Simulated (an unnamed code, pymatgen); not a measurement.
## Powder patterns of Ti₂Si₂Pb with pymatgen

Wanted: positions, intensities and indices of the lines of Ti2Si2Pb. A made-up structure: cell and coordinates come from a PBE relaxation of a made-up starting structure.

Library: pymatgen 2026.9.24; kinematic powder X-ray diffraction, neutral independent atoms without anomalous dispersion, Lorentz-polarisation factor of an unpolarised beam without monochromator.

## Run 1: Ag Kα (mean) X-rays, λ = 0.560885 Å

Contents of run.py:

```python
from pymatgen.analysis.diffraction.xrd import XRDCalculator
from pymatgen.core import Lattice, Structure

s = Structure.from_spacegroup(
    "I4/mmm", Lattice.tetragonal(4.30746, 10.52655),
    ["Pb", "Ti", "Si"],
    [[0, 0, 0],
     [0.5, 0, 0.25],
     [0, 0, 0.38564]], tol=1e-3)
print(s.composition.formula, "|", len(s), "sites | density %.3f g/cm^3" % s.density)
calc = XRDCalculator(wavelength="AgKa", debye_waller_factors={"Pb": 1.2, "Ti": 1.86, "Si": 1.43})
pat = calc.get_pattern(s, two_theta_range=(0, 30))
print("two_theta,d_spacing,intensity,reflections")
for tt, d, i, hkls in zip(pat.x, pat.d_hkls, pat.y, pat.hkls):
    if i < 0.1:
        continue
    print(f"{tt:.3f},{d:.4f},{i:.2f}," + " ".join("(" + " ".join(map(str, h["hkl"])) + ")x%d" % h["multiplicity"] for h in hkls))
```

```console
$ python run.py
```

```text
Ti4 Si4 Pb2 | 10 sites | density 6.106 g/cm^3
two_theta,d_spacing,intensity,reflections
6.109,5.2633,17.46,(0 0 2)x2
8.068,3.9866,75.27,(1 0 1)x8
10.566,3.0458,21.98,(1 1 0)x4
11.834,2.7205,65.13,(1 0 3)x8
12.213,2.6362,100.00,(1 1 2)x8
12.235,2.6316,15.73,(0 0 4)x2
14.964,2.1537,37.38,(2 0 0)x4
16.176,1.9933,7.66,(2 0 2)x8
16.192,1.9913,2.08,(1 1 4)x8
17.022,1.8949,22.66,(2 1 1)x16
17.053,1.8915,26.91,(1 0 5)x8
18.396,1.7544,0.83,(0 0 6)x2
19.120,1.6886,32.22,(2 1 3)x16
19.373,1.6667,15.64,(2 0 4)x8
21.223,1.5229,11.89,(2 2 0)x4
21.260,1.5203,14.45,(1 1 6)x8
22.104,1.4629,3.21,(2 2 2)x8
22.738,1.4226,4.49,(3 0 1)x8
22.761,1.4212,20.88,(2 1 5)x16
22.785,1.4198,5.80,(1 0 7)x8
23.763,1.3621,4.61,(3 1 0)x8
23.796,1.3602,1.63,(2 0 6)x8
24.366,1.3289,7.04,(3 0 3)x8
24.557,1.3187,20.67,(3 1 2)x16
24.568,1.3181,6.60,(2 2 4)x8
24.612,1.3158,3.29,(0 0 8)x2
26.810,1.2097,1.23,(3 1 4)x16
26.850,1.2079,2.82,(1 1 8)x8
27.331,1.1871,4.62,(3 2 1)x16
27.350,1.1862,5.29,(3 0 5)x8
27.370,1.1854,5.94,(2 1 7)x16
28.228,1.1501,0.97,(2 2 6)x8
[... 3 lines left out ...]
```

Run time: 1.1 s on 4 threads of Arm Neoverse V2, with other jobs on the host, peak memory 0.18 GiB.

35 lines are printed; the strongest is 112 at 12.21° (d = 2.636 Å).

## Run 2: Ag Kα (mean) X-rays, λ = 0.560885 Å

File sample.cif:

```cif
data_sample
_cell_length_a 4.30751
_cell_length_b 4.30746
_cell_length_c 10.52668
_cell_angle_alpha 90.0000
_cell_angle_beta 90.5730
_cell_angle_gamma 90.0000
_space_group_name_H-M_alt 'P 1'
_space_group_IT_number 1
loop_
_space_group_symop_operation_xyz
  'x,y,z'
loop_
_atom_site_label
_atom_site_type_symbol
_atom_site_fract_x
_atom_site_fract_y
_atom_site_fract_z
_atom_site_occupancy
  Pb1 Pb 0.000000 0.000000 0.000000 1
  Pb2 Pb 0.500000 0.500000 0.500000 1
  Ti1 Ti 0.500000 0.000000 0.250000 1
  Ti2 Ti 0.000000 0.500000 0.250000 1
  Ti3 Ti 0.000000 0.500000 0.750000 1
  Ti4 Ti 0.500000 0.000000 0.750000 1
  Si1 Si 0.000000 0.000000 0.38564 1
  Si2 Si 0.500000 0.500000 0.11436 1
  Si3 Si 0.500000 0.500000 0.88564 1
  Si4 Si 0.000000 0.000000 0.61436 1
```

Changes to run.py:

```diff
@@ -2 +2 @@
-from pymatgen.core import Lattice, Structure
+from pymatgen.core import Structure
@@ -4,6 +4 @@
-s = Structure.from_spacegroup(
-    "I4/mmm", Lattice.tetragonal(4.30746, 10.52655),
-    ["Pb", "Ti", "Si"],
-    [[0, 0, 0],
-     [0.5, 0, 0.25],
-     [0, 0, 0.38564]], tol=1e-3)
+s = Structure.from_file("sample.cif")
```

```console
$ python run.py
```

```text
Ti4 Si4 Pb2 | 10 sites | density 6.106 g/cm^3
two_theta,d_spacing,intensity,reflections
6.109,5.2631,34.62,(0 0 2)x2
8.040,4.0005,37.61,(1 0 -1)x2
8.068,3.9866,74.63,(0 1 1)x4
8.096,3.9726,37.02,(1 0 1)x2
10.566,3.0458,43.58,(1 1 0)x4
11.776,2.7338,32.72,(1 0 -3)x2
11.834,2.7204,64.58,(0 1 3)x4
11.892,2.7071,31.87,(1 0 3)x2
12.176,2.6443,100.00,(1 1 -2)x4
12.235,2.6315,31.18,(0 0 4)x2
12.251,2.6281,98.31,(1 1 2)x4
14.964,2.1537,37.07,(0 2 0)x2
14.964,2.1536,37.06,(2 0 0)x2
16.119,2.0002,3.83,(2 0 -2)x2
16.135,1.9983,2.08,(1 1 -4)x4
16.176,1.9933,7.60,(0 2 2)x4
16.233,1.9863,3.76,(2 0 2)x2
16.250,1.9843,2.05,(1 1 4)x4
16.986,1.8989,13.50,(1 0 -5)x2
16.995,1.8978,11.29,(2 1 -1)x4
17.009,1.8964,11.26,(1 2 -1)x4
17.036,1.8934,11.21,(1 2 1)x4
17.050,1.8918,11.18,(2 1 1)x4
17.053,1.8914,26.68,(0 1 5)x4
17.121,1.8840,13.18,(1 0 5)x2
18.397,1.7544,1.64,(0 0 6)x2
19.047,1.6950,16.17,(2 1 -3)x4
19.084,1.6918,16.07,(1 2 -3)x4
19.156,1.6854,15.88,(1 2 3)x4
19.193,1.6822,15.78,(2 1 3)x4
19.278,1.6749,7.89,(2 0 -4)x2
19.374,1.6667,15.51,(0 2 4)x4
[... 60 lines left out ...]
```

Time and hardware: 1.1 s on 4 threads of Arm Neoverse V2, with other jobs on the host, peak memory 0.18 GiB.

92 lines are printed; the strongest is 1 1 -2 at 12.18° (d = 2.644 Å), with strain component xz (engineering shear), fractional coordinates held, strain = -0.01.

## Run 3: Ag Kα (mean) X-rays, λ = 0.560885 Å

Changes to sample.cif:

```diff
@@ -2 +2 @@
-_cell_length_a 4.30751
+_cell_length_a 4.30794
@@ -4 +4 @@
-_cell_length_c 10.52668
+_cell_length_c 10.52773
@@ -6 +6 @@
-_cell_angle_beta 90.5730
+_cell_angle_beta 91.7187
```

```console
$ python run.py
```

```text
Ti4 Si4 Pb2 | 10 sites | density 6.108 g/cm^3
two_theta,d_spacing,intensity,reflections
6.111,5.2615,34.03,(0 0 2)x2
7.985,4.0278,37.56,(1 0 -1)x2
8.068,3.9864,73.39,(0 1 1)x4
8.155,3.9440,35.82,(1 0 1)x2
10.568,3.0453,42.85,(1 1 0)x4
11.662,2.7604,33.02,(1 0 -3)x2
11.836,2.7199,63.48,(0 1 3)x4
12.011,2.6805,30.53,(1 0 3)x2
12.103,2.6603,100.00,(1 1 -2)x4
12.239,2.6307,30.64,(0 0 4)x2
12.328,2.6118,95.02,(1 1 2)x4
14.964,2.1537,36.45,(0 2 0)x2
14.969,2.1530,36.42,(2 0 0)x2
16.009,2.0139,3.84,(2 0 -2)x2
16.024,2.0120,2.07,(1 1 -4)x4
16.177,1.9932,7.47,(0 2 2)x4
16.352,1.9720,3.63,(2 0 2)x2
16.367,1.9702,1.98,(1 1 4)x4
16.854,1.9136,13.60,(1 0 -5)x2
16.945,1.9034,11.20,(2 1 -1)x4
16.983,1.8993,11.13,(1 2 -1)x4
17.058,1.8910,26.22,(0 1 5)x4
17.064,1.8903,10.97,(1 2 1)x4
17.108,1.8854,10.89,(2 1 1)x4
17.261,1.8689,12.64,(1 0 5)x2
18.402,1.7538,1.61,(0 0 6)x2
18.906,1.7076,16.29,(2 1 -3)x4
19.013,1.6980,16.00,(1 2 -3)x4
19.090,1.6912,8.02,(2 0 -4)x2
19.231,1.6789,15.42,(1 2 3)x4
19.343,1.6693,15.13,(2 1 3)x4
19.376,1.6665,15.25,(0 2 4)x4
[... 61 lines left out ...]
```

Time and hardware: 1.1 s on 4 threads of Arm Neoverse V2, with other jobs on the host, peak memory 0.18 GiB.

93 lines are printed; the strongest is 1 1 -2 at 12.10° (d = 2.660 Å), with strain component xz (engineering shear), fractional coordinates held, strain = -0.03.

## Run 4: Ag Kα (mean) X-rays, λ = 0.560885 Å

Changes to run.py:

```diff
@@ -2 +2 @@
-from pymatgen.core import Structure
+from pymatgen.core import Lattice, Structure
@@ -4 +4,6 @@
-s = Structure.from_file("sample.cif")
+s = Structure.from_spacegroup(
+    "I4/mmm", Lattice.tetragonal(4.329, 10.57918),
+    ["Pb", "Ti", "Si"],
+    [[0, 0, 0],
+     [0.5, 0, 0.25],
+     [0, 0, 0.38564]], tol=1e-3)
```

```console
$ python run.py
```

```text
Ti4 Si4 Pb2 | 10 sites | density 6.016 g/cm^3
two_theta,d_spacing,intensity,reflections
6.078,5.2896,17.40,(0 0 2)x2
8.028,4.0065,75.07,(1 0 1)x8
10.513,3.0611,21.95,(1 1 0)x4
11.775,2.7341,65.10,(1 0 3)x8
12.152,2.6494,100.00,(1 1 2)x8
12.174,2.6448,15.72,(0 0 4)x2
14.889,2.1645,37.43,(2 0 0)x4
16.095,2.0033,7.65,(2 0 2)x8
16.111,2.0013,2.07,(1 1 4)x8
16.937,1.9044,22.69,(2 1 1)x16
16.968,1.9009,26.95,(1 0 5)x8
18.304,1.7632,0.83,(0 0 6)x2
19.024,1.6971,32.29,(2 1 3)x16
19.276,1.6751,15.70,(2 0 4)x8
21.116,1.5305,11.94,(2 2 0)x4
21.153,1.5279,14.51,(1 1 6)x8
21.993,1.4702,3.22,(2 2 2)x8
22.623,1.4298,4.51,(3 0 1)x8
22.647,1.4283,20.97,(2 1 5)x16
22.670,1.4269,5.82,(1 0 7)x8
23.643,1.3689,4.62,(3 1 0)x8
23.676,1.3670,1.63,(2 0 6)x8
24.243,1.3355,7.07,(3 0 3)x8
24.433,1.3253,20.79,(3 1 2)x16
24.444,1.3247,6.64,(2 2 4)x8
24.488,1.3224,3.31,(0 0 8)x2
26.674,1.2157,1.23,(3 1 4)x16
26.714,1.2140,2.83,(1 1 8)x8
27.192,1.1930,4.64,(3 2 1)x16
27.212,1.1921,5.32,(3 0 5)x8
27.231,1.1913,5.97,(2 1 7)x16
28.084,1.1558,0.97,(2 2 6)x8
[... 3 lines left out ...]
```

Time and hardware: 1.1 s on 4 threads of Arm Neoverse V2, on a shared host, peak memory 0.18 GiB.

35 lines are printed; the strongest is 112 at 12.15° (d = 2.649 Å), with all axes scaled by 1.005.

## Run 5: Ag Kα (mean) X-rays, λ = 0.560885 Å

Changes to run.py:

```diff
@@ -5 +5 @@
-    "I4/mmm", Lattice.tetragonal(4.329, 10.57918),
+    "I4/mmm", Lattice.tetragonal(4.35053, 10.63181),
```

```console
$ python run.py
```

```text
Ti4 Si4 Pb2 | 10 sites | density 5.927 g/cm^3
two_theta,d_spacing,intensity,reflections
6.048,5.3159,17.34,(0 0 2)x2
7.988,4.0265,74.88,(1 0 1)x8
10.461,3.0763,21.91,(1 1 0)x4
11.716,2.7477,65.07,(1 0 3)x8
12.092,2.6626,100.00,(1 1 2)x8
12.113,2.6580,15.72,(0 0 4)x2
14.815,2.1753,37.48,(2 0 0)x4
16.015,2.0132,7.65,(2 0 2)x8
16.031,2.0112,2.06,(1 1 4)x8
16.852,1.9138,22.71,(2 1 1)x16
16.883,1.9104,26.99,(1 0 5)x8
18.213,1.7720,0.83,(0 0 6)x2
18.929,1.7055,32.37,(2 1 3)x16
19.180,1.6834,15.75,(2 0 4)x8
21.010,1.5381,11.99,(2 2 0)x4
21.048,1.5355,14.57,(1 1 6)x8
21.883,1.4775,3.22,(2 2 2)x8
22.510,1.4369,4.52,(3 0 1)x8
22.533,1.4354,21.05,(2 1 5)x16
22.556,1.4340,5.84,(1 0 7)x8
23.524,1.3758,4.63,(3 1 0)x8
23.557,1.3738,1.63,(2 0 6)x8
24.122,1.3422,7.11,(3 0 3)x8
24.311,1.3319,20.91,(3 1 2)x16
24.321,1.3313,6.68,(2 2 4)x8
24.364,1.3290,3.32,(0 0 8)x2
26.539,1.2218,1.23,(3 1 4)x16
26.579,1.2200,2.84,(1 1 8)x8
27.055,1.1989,4.67,(3 2 1)x16
27.075,1.1981,5.35,(3 0 5)x8
27.094,1.1972,6.01,(2 1 7)x16
27.942,1.1616,0.97,(2 2 6)x8
[... 5 lines left out ...]
```

It took 1.1 s on 4 threads of Arm Neoverse V2 (shared host), peak memory 0.18 GiB.

37 lines are printed; the strongest is 112 at 12.09° (d = 2.663 Å), with all axes scaled by 1.01.

**Reading.** The cell of run 1 is tetragonal, I4/mmm. All indices obey h+k+l=2n, so the lattice is body-centred (I). The space group sets no further condition on zones or rows. Absences alone leave I4, I-4, I4/m, I422, I4mm, I-4m2, I-42m and I4/mmm; intensities must choose among them.

[Logs are printed without paths, hosts, clocks, repeated set-up lines and the standing remarks that a program may print on its own settings, such as how far it seeks lower states.]

[A formula made up here can match a known compound.]
